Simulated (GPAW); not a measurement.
# Geometry or basis: what sets the conductance of a Fe chain with a Mg atom bridging one bond

How well does a Fe chain with a Mg atom bridging one bond conduct once its atoms have relaxed, and how much do cheaper levels lose?

Main program and level: GPAW 26.7.0; GPAW LCAO, PAW setups; relaxation of the junction within the symmetry of its start, lead ends held, in the first sound run; inputs show where later runs differ.

## 1. Starting point

The cell holds 13 atoms: 12 Fe and 1 Mg. Its edges and angles: a = 9.000 Å, b = 9.000 Å, c = 27.320 Å, α = 90.0°, β = 90.0°, γ = 90.0°. Regions: left lead, 6 atoms (6 Fe); channel, 1 atom (1 Mg); right lead, 6 atoms (6 Fe). Vacuum lies along a and b. The structure is stacked along c, and the current runs across the ab planes.

## 2. Relaxing the atoms

Transmission follows bond lengths closely, so the atoms between the held lead ends are relaxed first, within whatever symmetry the start has.

Contents of run.py:

```python
import json
from ase import Atoms
from ase.constraints import FixAtoms
from ase.optimize import BFGS
from gpaw import GPAW, FermiDirac

device = Atoms(
    ['Fe', 'Fe', 'Fe', 'Fe', 'Fe', 'Fe', 'Mg', 'Fe', 'Fe', 'Fe', 'Fe', 'Fe', 'Fe'],
    positions=[
        [4.50000, 4.50000, 1.13000],
        [4.50000, 4.50000, 3.39000],
        [4.50000, 4.50000, 5.65000],
        [4.50000, 4.50000, 7.91000],
        [4.50000, 4.50000, 10.17000],
        [4.50000, 4.50000, 12.43000],
        [6.77157, 4.50000, 13.66000],
        [4.50000, 4.50000, 14.89000],
        [4.50000, 4.50000, 17.15000],
        [4.50000, 4.50000, 19.41000],
        [4.50000, 4.50000, 21.67000],
        [4.50000, 4.50000, 23.93000],
        [4.50000, 4.50000, 26.19000]],
    cell=[[9.0, 0.0, 0.0], [0.0, 9.0, 0.0], [0.0, 0.0, 27.32]],
    pbc=True,
    magmoms=[3.0, 3.0, 3.0, 3.0, 3.0, 3.0, 0.0, 3.0, 3.0, 3.0, 3.0, 3.0, 3.0])

device.set_constraint(FixAtoms([0, 1, 2, 3, 4, 8, 9, 10, 11, 12]))
device.calc = GPAW(mode='lcao', basis='dzp', xc='PBE', h=0.18,
                   kpts={'size': (1, 1, 3), 'gamma': True},
                   symmetry={'tolerance': 1e-3, 'extra_ids': [1, 1, 1, 1, 1, 0, 0, 0, 1, 1, 1, 1, 1]},
                   occupations=FermiDirac(0.1), maxiter=250,
                   mixer=dict(beta=0.05, nmaxold=8, weight=100.0),
                   convergence=dict(density=0.0001), txt='relax.txt')
path = []
opt = BFGS(device, maxstep=0.15)
opt.attach(lambda: path.append((device.get_potential_energy(), device.positions.tolist(), device.get_forces().tolist())))
relaxed = bool(opt.run(fmax=0.05, steps=50))
json.dump(dict(relaxed=relaxed, path=path, positions=device.positions.tolist(), moments=device.get_magnetic_moments().tolist(),
               forces=device.get_forces(apply_constraint=False).tolist()), open('result.json', 'w'))
```

Command:

```console
OMP_NUM_THREADS=1 OPENBLAS_NUM_THREADS=1 python run.py
```

The log of the run:

```text
Step          Energy          fmax
BFGS:    0      -58.773701        0.636716
BFGS:    1      -58.788908        0.594218
BFGS:    2      -58.877721        0.080659
BFGS:    3      -58.878040        0.076190
BFGS:    4      -58.878567        0.077386
BFGS:    5      -58.883171        0.142556
BFGS:    6      -58.891653        0.269777
BFGS:    7      -58.903135        0.378309
BFGS:    8      -58.918047        0.461766
BFGS:    9      -58.930138        0.496080
BFGS:   10      -58.942899        0.467886
BFGS:   11      -58.977742        0.484895
BFGS:   12      -58.992787        0.410173
BFGS:   13      -59.007833        0.407107
BFGS:   14      -59.020739        0.334652
BFGS:   15      -59.036804        0.135242
BFGS:   16      -59.039925        0.032252
```

It took 31 min on 1 thread of Arm Neoverse V1, shared host; peak memory 1.5 GiB.

The steps of the relaxation:

```
step  energy less that of the first step (eV)  largest force (eV/Å)
   1                                   0.0000                0.6367
   2                                  -0.0151                0.5942
   3                                  -0.1007                0.0807
   4                                  -0.1013                0.0762
   5                                  -0.1020                0.0774
   6                                  -0.1071                0.1426
   7                                  -0.1163                0.2698
   8                                  -0.1294                0.3783
   9                                  -0.1452                0.4618
  10                                  -0.1561                0.4961
  11                                  -0.1666                0.4679
  12                                  -0.1954                0.4849
  13                                  -0.2117                0.4102
  14                                  -0.2267                0.4071
  15                                  -0.2399                0.3347
  16                                  -0.2598                0.1352
  17                                  -0.2648                0.0323
```

The atoms that moved most (Å):

```
atom      dx     dy      dz  length
 Fe6  -0.885  0.000   0.067   0.887
 Fe8  -0.885  0.000  -0.067   0.887
 Mg7  -0.793  0.000   0.000   0.793
```

Numbers from this step:

| Quantity | Value |
| --- | --- |
| sum of the site moments | 37.01 μB |

Site moment by atom:

```
atom  site moment (μB)
 Fe1              3.09
 Fe2              3.09
 Fe3              3.10
 Fe4              3.08
 Fe5              3.11
 Fe6              3.02
 Mg7              0.03
 Fe8              3.02
 Fe9              3.11
Fe10              3.08
Fe11              3.10
Fe12              3.09
Fe13              3.09
```

The relaxation lowered the energy of the cell by 0.265 eV (energies extrapolated to zero smearing; the optimiser's log prints free energies). The largest force left on a free atom is 0.032 eV/Å.

## 3. GPAW, dzp

The script solves lead and junction separately, takes H and S in the orbital basis, and joins semi-infinite leads through their self-energies; the dzp basis is the working standard.

This step: GPAW LCAO, PAW setups; Landauer transmission from Green's functions with principal layers (ASE), zero bias (GPAW 26.7.0).

Contents of run.py:

```python
import json
import numpy as np
from ase import Atoms
from ase.transport.calculators import TransportCalculator
from gpaw import GPAW, FermiDirac
from gpaw.lcao.tools import get_lcao_hamiltonian
from scipy.linalg import eigh

# The junction with lead layers at both ends, along the third cell vector
device = Atoms(
    ['Fe', 'Fe', 'Fe', 'Fe', 'Fe', 'Fe', 'Mg', 'Fe', 'Fe', 'Fe', 'Fe', 'Fe', 'Fe'],
    positions=[
        [4.50000, 4.50000, 1.13000],
        [4.50000, 4.50000, 3.39000],
        [4.50000, 4.50000, 5.65000],
        [4.50000, 4.50000, 7.91000],
        [4.50000, 4.50000, 10.17000],
        [3.61509, 4.50000, 12.49721],
        [5.97901, 4.50000, 13.66000],
        [3.61509, 4.50000, 14.82279],
        [4.50000, 4.50000, 17.15000],
        [4.50000, 4.50000, 19.41000],
        [4.50000, 4.50000, 21.67000],
        [4.50000, 4.50000, 23.93000],
        [4.50000, 4.50000, 26.19000]],
    cell=[[9.0, 0.0, 0.0], [0.0, 9.0, 0.0], [0.0, 0.0, 27.32]],
    pbc=True,
    magmoms=[3.0, 3.0, 3.0, 3.0, 3.0, 3.0, 0.0, 3.0, 3.0, 3.0, 3.0, 3.0, 3.0])

# One principal layer of the lead: the first 3 atoms of the device
lead = Atoms(
    ['Fe', 'Fe', 'Fe'],
    positions=[
        [4.50000, 4.50000, 1.13000],
        [4.50000, 4.50000, 3.39000],
        [4.50000, 4.50000, 5.65000]],
    cell=[[9.0, 0.0, 0.0], [0.0, 9.0, 0.0], [0.0, 0.0, 6.78]],
    pbc=True,
    magmoms=[3.0, 3.0, 3.0])

settings = dict(mode='lcao', basis='dzp', xc='PBE', h=0.18,
                occupations=FermiDirac(0.1), maxiter=250,
                mixer=dict(beta=0.05, nmaxold=8, weight=100.0),
                convergence=dict(density=0.0001))
energies = np.arange(-2, 2 + 1e-9, 0.025)
eta = 0.0001
n1, n2 = 1, 1
# k and -k transmit alike, so half of the mesh across the current serves
mesh = [(i, j) for i in range(n1) for j in range(n2) if (i, j) <= (-i % n1, -j % n2)]
weights = np.array([1 if (i, j) == (-i % n1, -j % n2) else 2 for i, j in mesh]) / (n1 * n2)

# [... helper functions left out ...]
fermi_lead = ground_state(lead, (1, 1, 17), 'lead.txt')
fermi_device = ground_state(device, (1, 1, 3), 'device.txt')
# [... loop over the mesh left out, but for ...]
        # Shift the lead onto the potential of the device's first layer
        shift = ((H[:, 0, 0] - H0[:, 0, 0]) / S0[0, 0]).real.mean()
# [...]
kT = 8.617333e-5 * 300
bias = [0.1, 0.2, 0.5, 1.0, 1.5, 2.0]
# [... integrals and printing left out ...]
```

The log of the run:

```text
basis functions: device 199, principal layer 45
Fermi level: lead -1.7343 eV, device -1.7527 eV; lead shifted by 0.0038 eV
largest coupling past the next layer 5.77e-05 eV, largest misfit of the first layer 0.131 eV
  E-E_F (eV)   T up        T down      [channel counts left out]
    -2.000    3.0550e+00  6.5915e-01
    -1.975    3.0891e+00  6.4726e-01
    -1.950    3.0973e+00  6.3268e-01
    -1.925    3.0829e+00  6.1487e-01
    -1.900    3.0527e+00  5.9314e-01
    -1.875    3.0126e+00  5.6664e-01
    -1.850    2.9662e+00  5.3430e-01
    -1.825    2.9126e+00  4.9481e-01
    -1.800    2.8481e+00  4.4667e-01
    -1.775    2.7670e+00  3.8831e-01
    -1.750    2.6680e+00  3.1855e-01
    -1.725    2.5507e+00  2.3771e-01
    -1.700    2.4188e+00  1.4989e-01
    -1.675    2.2781e+00  6.6521e-02
    -1.650    2.1349e+00  9.5474e-03
    -1.625    1.9945e+00  7.6979e-03
[...]
1.825    7.2930e-01  1.4919e+00
     1.850    2.7414e-02  1.4929e+00
     1.875    9.7241e-01  1.4477e+00
     1.900    9.9858e-01  1.1571e+00
     1.925    9.9390e-01  7.3788e-01
     1.950    9.8889e-01  7.7857e-01
     1.975    9.8502e-01  7.9922e-01
     2.000    9.8207e-01  8.0740e-01
conductance at 300 K: 1.8803 G0 a cell; thermopower -7.515 uV/K
current from the zero-bias T(E) at 0.1 V: 14.632 uA
current from the zero-bias T(E) at 0.2 V: 29.362 uA
current from the zero-bias T(E) at 0.5 V: 72.241 uA
current from the zero-bias T(E) at 1.0 V: 140.68 uA
current from the zero-bias T(E) at 1.5 V: 207.65 uA
current from the zero-bias T(E) at 2.0 V: 266.71 uA
```

Elapsed: 6.2 min, on 1 thread; peak memory 1.6 GiB.

Numbers from this step:

```yaml
conductance: 1.880 G₀
largest_coupling_past_the_next_principal_layer: 5.77e-5 eV
largest_misfit_of_the_first_principal_layer: 0.1307 eV
shift_that_aligns_the_lead: 0.003841 eV
basis_functions_of_the_junction: 199
basis_functions_of_a_principal_layer: 45
transmission_at_the_fermi_level_spin_up: 0.9991
transmission_at_the_fermi_level_spin_down: 2.543
```

Each spin. Table of transmission, zone mean by energy, zero at the Fermi level:

```
energy (eV)  T, spin up  T, spin down
     -2.000        3.06         0.659
     -1.900        3.05         0.593
     -1.800        2.85         0.447
     -1.700        2.42         0.150
     -1.600        1.86        0.0795
     -1.500        1.43         0.655
     -1.400        1.15         0.914
     -1.300       0.977         0.989
     -1.200       0.844          1.04
     -1.100       0.748          1.08
     -1.000       0.868          1.12
     -0.900       0.912          1.31
     -0.800       0.935          1.69
     -0.700       0.891          2.35
     -0.600       0.978          2.59
     -0.500       0.975          2.07
     -0.400       0.989          1.78
     -0.300       0.993          1.69
     -0.200       0.996          1.94
     -0.100       0.998          2.45
      0.000       0.999          2.54
      0.100       0.999          3.11
      0.200       0.999          3.37
      0.225       0.999          3.46
      0.300       0.998          3.26
      0.400       0.997          3.20
      0.500       0.996          3.21
      0.600       0.995          2.37
      0.700       0.994          2.78
      0.800       0.993          2.82
      0.900       0.992          2.90
      1.000       0.991          3.05
      1.100       0.991          2.91
      1.200       0.992          2.59
      1.300       0.995          2.23
      1.400       0.999          1.92
      1.500       0.144          1.65
      1.600       0.904          1.51
      1.675       0.924          1.46
      1.700       0.924          1.45
      1.800       0.861          1.48
      1.900       0.999          1.16
      2.000       0.982         0.807
```

Not self-consistent under bias; the bias window is split evenly. Table of current through one cell, from the zero-bias transmission by bias:

```
bias (V)  current through one cell, from the zero-bias transmission (μA)
   0.100                                                            14.6
   0.200                                                            29.4
   0.500                                                            72.2
   1.000                                                             141
   1.500                                                             208
   2.000                                                             267
```

Transmission of the three most open eigenchannels against energy, zero at the Fermi level:

```
energy (eV)  channel 1 up  channel 2 up  channel 3 up  channel 1 down  channel 2 down  channel 3 down
     -2.000         0.996         0.928         0.588           0.659               0               0
     -1.800         0.991         0.747         0.718           0.447               0               0
     -1.600         0.800         0.555         0.416          0.0795               0               0
     -1.400         0.800         0.180         0.149           0.914         2.0e-12               0
     -1.200         0.772        0.0416        0.0300           0.994          0.0414         0.00427
     -1.000         0.868       7.0e-12       1.2e-12           0.998          0.0730          0.0403
     -0.800         0.935             0             0           0.963           0.335           0.272
     -0.600         0.978             0             0           0.909            0.85           0.724
     -0.400         0.989             0             0           0.843           0.786          0.0744
     -0.200         0.996             0             0           0.879           0.740           0.290
      0.000         0.999             0             0           0.998           0.882           0.648
      0.200         0.999             0             0           0.991           0.947           0.716
      0.400         0.997             0             0           0.972           0.968           0.586
      0.600         0.995             0             0           0.996           0.803           0.521
      0.800         0.993             0             0           0.991           0.966           0.756
      1.000         0.991             0             0           0.964           0.816           0.793
      1.200         0.992             0             0           0.984           0.852           0.602
      1.400         0.999             0             0           0.821           0.731           0.357
      1.600         0.904             0             0           0.807           0.536           0.167
      1.800         0.861             0             0           0.815           0.623          0.0401
      2.000         0.982             0             0           0.807         1.5e-10         1.2e-11
```

Couplings past the next layer reach 5.8e-5 eV, small enough to drop; the matrix elements of the cell's first layer differ from the bulk lead's by up to 0.13 eV. That layer keeps its own values in the calculation, and only beyond it is the lead taken as perfect. The Fermi levels of lead and junction count from different zeros of potential, one for each periodic cell; with both set to zero, the small remaining shift is what aligns them. By hand: G = 1.880 × 77.48 μS = 146 μS, a resistance of 6.86 kΩ; at 0.1 V a linear junction would pass 14.6 μA, and the integral over the bias window gives 14.6 μA.

[end of part 1 of 3]

[Logs are printed without paths, hosts, clocks, repeated set-up lines and the standing remarks that a program may print on its own settings, such as how far it seeks lower states.]

[Hosts, paths, dates, database ids (printed as entryN), source tags and the programs' standing remarks are cut or masked in the printed files.]
